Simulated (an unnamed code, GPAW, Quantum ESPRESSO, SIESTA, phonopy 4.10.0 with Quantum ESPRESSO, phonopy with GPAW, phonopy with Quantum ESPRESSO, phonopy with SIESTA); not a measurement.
## Li3SCl (Pm-3m): modes at Γ in several programs

Is this structure of Li3SCl (Pm-3m) stable at the zone centre, and do the programs agree?

Program: Quantum ESPRESSO 7.5. Level of theory: DFT PBE, scalar-relativistic, plane waves, PseudoDojo norm-conserving pseudopotentials (first level). Results are calculated unless marked as measured.

The structure was built from a prototype and need not be the compound's stable phase.

**1. Set-up**

The structure is cubic, space group Pm-3m (No. 221). The conventional cell has a = 4.940 Å, b = 4.940 Å, c = 4.940 Å, α = 90.00°, β = 90.00°, γ = 90.00°. Nearest to Cl lie 12 Li at 3.49 Å. S has 6 Li at 2.47 Å nearest. Nearest to Li lie 2 S at 2.47 Å. Farther neighbours and most contacts between anions are not listed.

**2. A probe with smearing**

A cheap run with smearing and empty bands tells whether the crystal has a gap, which sets the smearing width and the k meshes later on.

This step: DFT PBE, scalar-relativistic, plane waves, PAW; PAW set soft_1 (unnamed code).

input.yaml reads:

```yaml
crystal:
  lattice:
    - [4.94, 0.0, 0.0]
    - [0.0, 4.94, 0.0]
    - [0.0, 0.0, 4.94]
  atoms:
    - { symbol: Cl, position: [0.0, 0.0, 0.0] }
    - { symbol: S, position: [0.5, 0.5, 0.5] }
    - { symbol: Li, position: [0.5, 0.5, 0.0] }
    - { symbol: Li, position: [0.5, 0.0, 0.5] }
    - { symbol: Li, position: [0.0, 0.5, 0.5] }
kpoints:
  mp_grid: { grid: [4, 4, 4] }
hamiltonian:
  xc: pbe
  pseudopotentials: { kind: paw, paw: { folder: soft_1 } }
scf:
  occupations: { method: gaussian, width: 0.1 }
output:
  forces: true
  stress: true
  eigenvalues: true
```

On the command line:

```
> dft run input.yaml --threads 2 --pin off --max-ram 5120MiB --backend cpu --events-out ev --progress --plain --runs-dir out
```

Numbers of over 12 decimals in the logs are rounded to 6 here.

What it wrote:

```text
Engine: dft, x86_64-unknown-linux-gnu
Pseudopotentials: kind: paw
Pseudopotential: Cl, paw, valence charge 7, recommended cutoff 420 eV (normal), soft_1/Cl.paw
Pseudopotential: S, paw, valence charge 6, recommended cutoff 420 eV (normal), soft_1/S.paw
Pseudopotential: Li, paw, valence charge 3, recommended cutoff 420 eV (normal), soft_1/Li.paw
Functional definition: PBE
  parameter kappa = 0.804
  parameter beta = 0.066725
  exchange = pbe_x(kappa = kappa, mu = beta*pi^2/3)
  correlation = pbe_c(beta = beta)
Crystal: 5 atoms, lattice volume = 120.554 Å³
Basis set: ecut = 420 eV, 2373 PW (Γ), exchange–correlation on 72×72×72 points (8 copies of the dense FFT grid, shifted against one another)
Bands: 16, of which v1, the nominal top of the filled ones, is band 11 counted from 1 (10 counted from 0)
Symmetry: 48 space group operations
Space group: Pm-3m (ITA 221), of the structure as read, at distance tolerance 4.9e-5 Å
[...]
Σ components = -2602.135572   (vs F -2602.135572, Δ=0.00e0)
--- Forces (eV/Å), atoms counted from 1 ---
  atom   1  Cl    -0.00000000     0.00000000     0.00000000
  atom   2  S      0.00000000     0.00000000     0.00000000
  atom   3  Li    -0.00000000    -0.00000000     0.00000000
  atom   4  Li     0.00000000    -0.00000000    -0.00000000
  atom   5  Li     0.00000000     0.00000000     0.00000000
  max |Σ_I F_I| component: 9.89e-30 eV/Å
--- Stress (GPa, compression-positive) ---
       -4.038959       0.000000       0.000000
        0.000000      -4.038959       0.000000
        0.000000       0.000000      -4.038959
  P = ⅓ Tr σ = -4.0390 GPa (-40.390 kbar)
--- Band table (eV; the first three rows and the last of 10) ---
  k-point 0: bands = [... 7 lower, -1.6365, -0.6395, -0.6395, -0.6395, 3.0544, 5.7690, 5.7690, 8.5956]
  k-point 1: bands = [... 7 lower, -1.4858, -0.9600, -0.7710, -0.7710, 3.8225, 5.9635, 6.0130, 7.4457]
  k-point 2: bands = [... 7 lower, -1.1624, -1.1624, -1.0770, -1.0770, 5.2457, 5.4188, 6.2872, 6.9255]
  k-point 9: bands = [... 7 lower, -1.5338, -1.0131, -1.0131, -1.0131, 5.2328, 5.2328, 5.2328, 7.7329]
[key lines of the parts left out:]
SCF converged after 8 iterations
Free energy (F): -2602.135572 eV
Fermi energy:    1.316082 eV
```

Wall time 2 s (2 threads of AMD EPYC 7B13 (Zen 3), shared host); peak memory 0.35 GiB.

Numbers from this step:

```yaml
pressure: -4.039 GPa
gap_on_the_k_mesh: 3.482 eV
volume_per_atom: 24.11 Å³
```

A gap of 3.5 eV opens on this mesh, so the crystal is taken as an insulator; the start stands at -4.0 GPa.

**3. Relaxing the cell, Quantum ESPRESSO PBE**

A level has its own equilibrium cell, which is sought here; levels that aren't relaxed below take the first one's cell. Plane waves with PseudoDojo NC potentials: the basis doesn't move with the atoms and converges with the cutoff.

This step: DFT PBE, scalar-relativistic, plane waves, PseudoDojo norm-conserving pseudopotentials (Quantum ESPRESSO 7.5).

relax.py reads:

```python
import os
import numpy as np
from ase.io import read, write
from ase.calculators.espresso import Espresso, EspressoProfile
from ase.constraints import FixSymmetry
from ase.optimize import BFGS
from ase.filters import FrechetCellFilter

def calculator(label):
    return Espresso(profile=EspressoProfile(command='mpirun -n 2 pw.x -nk 2', pseudo_dir=os.path.abspath('pseudo')), directory=label,
                    pseudopotentials={'Cl': 'Cl.upf', 'S': 'S.upf', 'Li': 'Li.upf'}, kpts=(4, 4, 4),
                    input_data=dict(ecutwfc=77.0, ecutrho=308.0, occupations='smearing', smearing='gaussian', degauss=0.002, conv_thr=1e-10,
                                    mixing_beta=0.7, electron_maxstep=200, tprnfor=True, tstress=True))

atoms = read('POSCAR')
atoms.set_constraint(FixSymmetry(atoms, symprec=1e-3))
atoms.calc = calculator('relax')
opt = BFGS(FrechetCellFilter(atoms), trajectory='relax.traj')
if not opt.run(fmax=0.002, steps=80):
    raise RuntimeError('relaxation not converged')
print('cell', atoms.cell.cellpar().round(4), 'volume per atom', round(atoms.get_volume() / len(atoms), 4))
```

POSCAR reads:

```
Cl S  Li
 1.0000000000000000
     4.9400000000000004    0.0000000000000000    0.0000000000000000
     0.0000000000000000    4.9400000000000004    0.0000000000000000
     0.0000000000000000    0.0000000000000000    4.9400000000000004
 Cl  S   Li 
   1   1   3
Direct
  0.0000000000000000  0.0000000000000000  0.0000000000000000
  0.5000000000000000  0.5000000000000000  0.5000000000000000
  0.5000000000000000  0.5000000000000000  0.0000000000000000
  0.5000000000000000  0.0000000000000000  0.5000000000000000
  0.0000000000000000  0.5000000000000000  0.5000000000000000
```

On the command line:

```
> python relax.py
```

What it wrote:

```text
[clock times left out]
Step          Energy          fmax
BFGS:    0    -1340.273007        0.607231
BFGS:    1    -1340.288653        0.595798
BFGS:    2    -1340.559353        0.294292
BFGS:    3    -1340.625431        0.082801
BFGS:    4    -1340.630259        0.007790
BFGS:    5    -1340.630302        0.000160
cell [ 4.5925  4.5925  4.5925 90.     90.     90.    ] volume per atom 19.3721
```

Step by step:

```
step  energy less that of the first step (eV)  volume (Å³)
   1                                   0.0000       120.55
   2                                  -0.0156       119.93
   3                                  -0.2863       106.37
   4                                  -0.3524        94.61
   5                                  -0.3573        97.07
   6                                  -0.3573        96.86
```

```
conventional cell, symmetrised  before  after   change
                         a (Å)   4.940  4.592   -7.0 %
                         b (Å)   4.940  4.592   -7.0 %
                         c (Å)   4.940  4.592   -7.0 %
              volume (Å³/atom)   24.11  19.37  -19.7 %
```

Final coordinates:

```
Cl S Li
1.0
     4.59249    0.00000    0.00000
     0.00000    4.59249    0.00000
     0.00000    0.00000    4.59249
Cl S Li
1 1 3
Direct
  0.00000 0.00000 0.00000
  0.50000 0.50000 0.50000
  0.50000 0.50000 0.00000
  0.50000 0.00000 0.50000
  0.00000 0.50000 0.50000
```

Worked out from the results:

```yaml
volume_per_atom: 19.37 Å³
```

The cutoff is raised for this step, since the stress converges more slowly than the forces and a low one would shrink the cell.

**4. Forces on displaced atoms, Quantum ESPRESSO PBE (own cell)**

At the zone centre all cells move alike, so single atoms of the unit cell are moved, by 0.01 Å along the few directions that symmetry leaves unlike.

forces.py reads:

```python
import os
import numpy as np
from ase.io import read, write
from ase.calculators.espresso import Espresso, EspressoProfile
from glob import glob

def calculator(label):
    return Espresso(profile=EspressoProfile(command='mpirun -n 2 pw.x -nk 2', pseudo_dir=os.path.abspath('pseudo')), directory=label,
                    pseudopotentials={'Cl': 'Cl.upf', 'S': 'S.upf', 'Li': 'Li.upf'}, kpts=(4, 4, 4),
                    input_data=dict(ecutwfc=66.0, ecutrho=264.0, occupations='smearing', smearing='gaussian', degauss=0.002, conv_thr=1e-10,
                                    mixing_beta=0.7, electron_maxstep=200, tprnfor=True, tstress=False))

forces = []
for name in sorted(glob('POSCAR-*')):
    atoms = read(name, format='vasp')
    atoms.calc = calculator(name.replace('POSCAR', 'disp'))
    forces.append(atoms.get_forces())
    print(name, 'energy', round(atoms.get_potential_energy(), 6), 'eV  largest force', round(float(abs(forces[-1]).max()), 5), 'eV/A', flush=True)
np.save('forces.npy', np.array(forces))
```

POSCAR reads:

```
Cl S  Li
 1.0000000000000000
     4.5924936000000027    0.0000000000000000    0.0000000000000000
     0.0000000000000000    4.5924936000000027    0.0000000000000000
     0.0000000000000000    0.0000000000000000    4.5924936000000027
 Cl  S   Li 
   1   1   3
Direct
  0.0000000000000000  0.0000000000000000  0.0000000000000000
  0.5000000000000000  0.5000000000000000  0.5000000000000000
  0.5000000000000000  0.5000000000000000  0.0000000000000000
  0.5000000000000000  0.0000000000000000  0.5000000000000000
  0.0000000000000000  0.5000000000000000  0.5000000000000000
```

displace.py reads:

```python
import phonopy
from phonopy.interface.calculator import read_crystal_structure, write_supercells_with_displacements

cell, info = read_crystal_structure('POSCAR', interface_mode='vasp')
ph = phonopy.Phonopy(cell, supercell_matrix=[1, 1, 1], primitive_matrix='P')
ph.generate_displacements(distance=0.01)
write_supercells_with_displacements('vasp', ph.supercell, ph.supercells_with_displacements)
ph.save('phonopy_disp.yaml')
print(len(ph.supercells_with_displacements), 'displaced supercells of', len(ph.supercell), 'atoms')
```

On the command line:

```
> python displace.py
> python forces.py
```

What it wrote:

```text
POSCAR-001 energy -1340.622172 eV  largest force 0.01213 eV/A
POSCAR-002 energy -1340.621806 eV  largest force 0.07343 eV/A
POSCAR-003 energy -1340.62201 eV  largest force 0.04837 eV/A
```

The largest force components lie between 0.012 and 0.073 eV/Å.

**5. Force constants by phonopy, Quantum ESPRESSO PBE (own cell)**

Forces over shifts give the constants, symmetry fills in the rest, and the drift of the forces is removed so that the acoustic modes vanish at Γ.

phonons.py reads:

```python
import numpy as np
import phonopy

ph = phonopy.load('phonopy_disp.yaml', produce_fc=False, is_nac=False)
f = np.load('forces.npy')
ph.forces = f - f.mean(axis=1, keepdims=True)
ph.produce_force_constants()
ph.symmetrize_force_constants()
ph.run_qpoints([[0, 0, 0]])
print('THz', np.round(ph.qpoints.frequencies[0], 3))
ph.set_irreps([0, 0, 0], degeneracy_tolerance=0.05)
ph.show_irreps()
```

On the command line:

```
> python phonons.py
```

What it wrote:

```text
THz [-4.415 -4.415 -4.415 -3.676 -3.676 -3.676 -0.    -0.     0.     5.195
  5.195  5.195 16.809 16.809 16.809]

-------------------------------
  Irreducible representations
-------------------------------
q-point: [0. 0. 0.]
Point group: m-3m
Point group at q-point: m-3m

Original rotation matrices:

     1         2         3         4         5         6
 --------  --------  --------  --------  --------  --------
  1  0  0  -1  0  0   0 -1  0   0  1  0  -1  0  0   1  0  0
  0  1  0   0 -1  0   1  0  0  -1  0  0   0 -1  0   0  1  0
  0  0  1   0  0 -1   0  0  1   0  0 -1   0  0  1   0  0 -1

     7         8         9        10        11        12
 --------  --------  --------  --------  --------  --------
  0  1  0   0 -1  0   1  0  0  -1  0  0   0 -1  0   0  1  0
 -1  0  0   1  0  0   0 -1  0   0  1  0  -1  0  0   1  0  0
  0  0  1   0  0 -1   0  0 -1   0  0  1   0  0 -1   0  0  1

    13        14        15        16        17        18
 --------  --------  --------  --------  --------  --------
 -1  0  0   1  0  0   0  1  0   0 -1  0   0  0  1   0  0 -1
  0  1  0   0 -1  0   1  0  0  -1  0  0   1  0  0  -1  0  0
  0  0 -1   0  0  1   0  0 -1   0  0  1   0  1  0   0 -1  0

    19        20        21        22        23        24
 --------  --------  --------  --------  --------  --------
  0  0  1   0  0 -1   0  0  1   0  0 -1   0  0  1   0  0 -1
  0 -1  0   0  1  0  -1  0  0   1  0  0   0  1  0   0 -1  0
  1  0  0  -1  0  0   0 -1  0   0  1  0  -1  0  0   1  0  0

    25        26        27        28        29        30
 --------  --------  --------  --------  --------  --------
  0  0 -1   0  0  1   0  0 -1   0  0  1   0  0 -1   0  0  1
  1  0  0  -1  0  0   0 -1  0   0  1  0  -1  0  0   1  0  0
  0 -1  0   0  1  0  -1  0  0   1  0  0   0  1  0   0 -1  0

    31        32        33        34        35        36
 --------  --------  --------  --------  --------  --------
  0  0 -1   0  0  1   0  1  0   0 -1  0   1  0  0  -1  0  0
[...]
37        38        39        40        41        42
 --------  --------  --------  --------  --------  --------
[...]
43        44        45        46        47        48
 --------  --------  --------  --------  --------  --------
[...]
Transformation matrix:

 1.000  0.000  0.000
 0.000  1.000  0.000
 0.000  0.000  1.000

Rotation matrices after transformation matrix:

     E         i        C4        S4       C4^2       sgh
 --------  --------  --------  --------  --------  --------
[...]
C4        S4       C4^2       sgh       C2        sgd
 --------  --------  --------  --------  --------  --------
[...]
C4^2       sgh       C2        sgd       C3        S6
 --------  --------  --------  --------  --------  --------
[...]
C2        sgd       C3        S6        C4        S4
 --------  --------  --------  --------  --------  --------
[...]
C3        S6        C2        sgd       C3        S6
 --------  --------  --------  --------  --------  --------
[...]
C4        S4        C3        S6        C4        S4
 --------  --------  --------  --------  --------  --------
[...]
0  1  0   0 -1  0   0  0  1   0  0 -1   0  0  1   0  0 -1
  1  0  0  -1  0  0   1  0  0  -1  0  0   0 -1  0   0  1  0

    C3        S6        C2        sgd       C3        S6
 --------  --------  --------  --------  --------  --------
  0 -1  0   0  1  0  -1  0  0   1  0  0   0 -1  0   0  1  0
  0  0  1   0  0 -1   0  0  1   0  0 -1   0  0 -1   0  0  1
 -1  0  0   1  0  0   0  1  0   0 -1  0   1  0  0  -1  0  0

    C2        sgd       C3        S6        C4        S4
 --------  --------  --------  --------  --------  --------
 -1  0  0   1  0  0   0  1  0   0 -1  0   1  0  0  -1  0  0
  0  0 -1   0  0  1   0  0 -1   0  0  1   0  0 -1   0  0  1
  0 -1  0   0  1  0  -1  0  0   1  0  0   0  1  0   0 -1  0

Character table:

  1 (  -4.415): T1u
    ( 3,   0.0) ( 3, 180.0) ( 1,   0.0) ( 1, 180.0) ( 1, 180.0) ( 1,   0.0)
    ( 1,   0.0) ( 1, 180.0) ( 1, 180.0) ( 1,   0.0) ( 1, 180.0) ( 1,   0.0)
    ( 1, 180.0) ( 1,   0.0) ( 1, 180.0) ( 1,   0.0) ( 0,   0.0) ( 0,   0.0)
    ( 1, 180.0) ( 1,   0.0) ( 0,   0.0) ( 0,   0.0) ( 1,   0.0) ( 1, 180.0)
    ( 0,   0.0) ( 0,   0.0) ( 1, 180.0) ( 1,   0.0) ( 0,   0.0) ( 0,   0.0)
    ( 1,   0.0) ( 1, 180.0) ( 0,   0.0) ( 0,   0.0) ( 1,   0.0) ( 1, 180.0)
    ( 0,   0.0) ( 0,   0.0) ( 1, 180.0) ( 1,   0.0) ( 0,   0.0) ( 0,   0.0)
    ( 1, 180.0) ( 1,   0.0) ( 0,   0.0) ( 0,   0.0) ( 1,   0.0) ( 1, 180.0)

  4 (  -3.676): T2u
    ( 3,   0.0) ( 3, 180.0) ( 1, 180.0) ( 1,   0.0) ( 1, 180.0) ( 1,   0.0)
    ( 1, 180.0) ( 1,   0.0) ( 1, 180.0) ( 1,   0.0) ( 1,   0.0) ( 1, 180.0)
    ( 1, 180.0) ( 1,   0.0) ( 1,   0.0) ( 1, 180.0) ( 0,   0.0) ( 0,   0.0)
    ( 1,   0.0) ( 1, 180.0) ( 0,   0.0) ( 0,   0.0) ( 1, 180.0) ( 1,   0.0)
    ( 0,   0.0) ( 0,   0.0) ( 1,   0.0) ( 1, 180.0) ( 0,   0.0) ( 0,   0.0)
    ( 1, 180.0) ( 1,   0.0) ( 0,   0.0) ( 0,   0.0) ( 1, 180.0) ( 1,   0.0)
    ( 0,   0.0) ( 0,   0.0) ( 1,   0.0) ( 1, 180.0) ( 0,   0.0) ( 0,   0.0)
    ( 1,   0.0) ( 1, 180.0) ( 0,   0.0) ( 0,   0.0) ( 1, 180.0) ( 1,   0.0)

  7 (  -0.000): T1u
[...]
10 (   5.195): T1u
[...]
13 (  16.809): T1u
    ( 3,   0.0) ( 3, 180.0) ( 1,   0.0) ( 1, 180.0) ( 1, 180.0) ( 1,   0.0)
    ( 1,   0.0) ( 1, 180.0) ( 1, 180.0) ( 1,   0.0) ( 1, 180.0) ( 1,   0.0)
    ( 1, 180.0) ( 1,   0.0) ( 1, 180.0) ( 1,   0.0) ( 0,   0.0) ( 0,   0.0)
    ( 1, 180.0) ( 1,   0.0) ( 0,   0.0) ( 0,   0.0) ( 1,   0.0) ( 1, 180.0)
    ( 0,   0.0) ( 0,   0.0) ( 1, 180.0) ( 1,   0.0) ( 0,   0.0) ( 0,   0.0)
    ( 1,   0.0) ( 1, 180.0) ( 0,   0.0) ( 0,   0.0) ( 1,   0.0) ( 1, 180.0)
    ( 0,   0.0) ( 0,   0.0) ( 1, 180.0) ( 1,   0.0) ( 0,   0.0) ( 0,   0.0)
    ( 1, 180.0) ( 1,   0.0) ( 0,   0.0) ( 0,   0.0) ( 1,   0.0) ( 1, 180.0)
```

Worked out from the results:

```yaml
highest_optical_zone_centre_mode_no_lo_to_term: 560.7 cm⁻¹
lowest_optical_zone_centre_mode: -147.3 cm⁻¹
```

No LO-TO term; unit eigenvectors of the mass-weighted matrix. Modes at Γ, with each element's share of the kinetic energy (negative means imaginary):

```
mode  frequency (cm⁻¹)  symmetry  Cl %  S %  Li %
   1            -147.3       T1u    34    0    66
   2            -147.3       T1u    34    0    66
   3            -147.3       T1u    34    0    66
   4            -122.6       T2u     0    0   100
   5            -122.6       T2u     0    0   100
   6            -122.6       T2u     0    0   100
   7               0.0       T1u    40   36    24
   8               0.0       T1u    40   36    24
   9               0.0       T1u    40   36    24
  10             173.3       T1u    26   48    26
  11             173.3       T1u    26   48    26
  12             173.3       T1u    26   48    26
  13             560.7       T1u     0   15    85
  14             560.7       T1u     0   15    85
  15             560.7       T1u     0   15    85
```

Displacements in mode 1 (-147.3 cm⁻¹), the largest set to 1:
```
Cl1  0.00 -0.05  0.45
S2   0.00  0.00 -0.04
Li3  0.00  0.11 -0.12
Li4  0.00  0.01 -1.00
Li5  0.00  0.11 -1.00
```

Displacements in mode 5 (-122.6 cm⁻¹), the largest set to 1:
```
Cl1  0.00  0.00  0.00
S2   0.00  0.00  0.00
Li3  0.03 -1.00  0.00
Li4 -0.03  0.00  0.81
Li5  0.00  1.00 -0.81
```

The lowest optical mode at Γ is imaginary, 147i cm⁻¹.

**6. The level's own cell, SIESTA PBE DZP**

A level has its own equilibrium cell, which is sought here; levels that aren't relaxed below take the first one's cell. Strictly confined atomic orbitals (DZP) keep the basis small; forces then carry an error of the basis and a ripple from the real-space grid.

This step: DFT PBE, numerical atomic orbitals (DZP), PseudoDojo norm-conserving pseudopotentials converted to PSML (SIESTA 5.4.2).

relax.py reads:

```python
import os
import numpy as np
from ase.io import read, write
from ase.units import Rydberg
from ase.calculators.siesta import Siesta
from ase.calculators.siesta.parameters import Species
from ase.constraints import FixSymmetry
from ase.optimize import BFGS
from ase.filters import FrechetCellFilter

def calculator(label):
    return Siesta(label='siesta', directory=label, command='mpirun -n 2 siesta < PREFIX.fdf > PREFIX.out', xc='PBE', basis_set='DZP',
                  energy_shift=0.005 * Rydberg, mesh_cutoff=800 * Rydberg, spin='non-polarized', pseudo_path=os.path.abspath('pseudo'), symlink_pseudos=True,
                  species=[Species(symbol=e, basis_set='DZP', pseudopotential=e + '.psml') for e in ['Cl', 'S', 'Li']],
                  fdf_arguments={'kgrid.MonkhorstPack': ['4 0 0 0.0', '0 4 0 0.0', '0 0 4 0.0'], 'SCF.DM.Tolerance': 1e-6, 'MaxSCFIterations': 200, 'SCF.MustConverge': True,
                                 'ElectronicTemperature': '0.01 eV', 'SCF.Mixer.Weight': 0.2, 'SCF.Mixer.History': 8, 'Diag.ParallelOverK': True, 'PAO.Polarization.NonPerturbative': True,
                                 'Grid.CellSampling': ['0.5 0.5 0.0', '0.5 0.0 0.5', '0.0 0.5 0.5']})

atoms = read('POSCAR')
atoms.set_constraint(FixSymmetry(atoms, symprec=1e-3))
atoms.calc = calculator('relax')
opt = BFGS(FrechetCellFilter(atoms), trajectory='relax.traj')
if not opt.run(fmax=0.002, steps=80):
    raise RuntimeError('relaxation not converged')
print('cell', atoms.cell.cellpar().round(4), 'volume per atom', round(atoms.get_volume() / len(atoms), 4))
```

POSCAR is that of step 4.

On the command line:

```
> python relax.py
```

What it wrote:

```text
[clock times left out]
Step          Energy          fmax
BFGS:    0    -1340.719967        0.005121
BFGS:    1    -1340.719967        0.004943
BFGS:    2    -1340.719981        0.000467
cell [ 4.5944  4.5944  4.5944 90.     90.     90.    ] volume per atom 19.3966
```

No atom moved by 0.005 Å in the relaxation.

Numbers from this step:

- volume per atom: 19.40 Å³

Its volume is 0.1 % above that of the first level.

(Part 1 of 3 ends here.)

[Host names and launcher messages were left out of these logs when they were recorded.]

[Logs are printed without paths, hosts, clocks, repeated set-up lines and the standing remarks that a program may print on its own settings, such as how far it seeks lower states.]

[Hosts, paths, dates, database ids (printed as entryN), source tags and the programs' standing remarks are cut or masked in the printed files.]
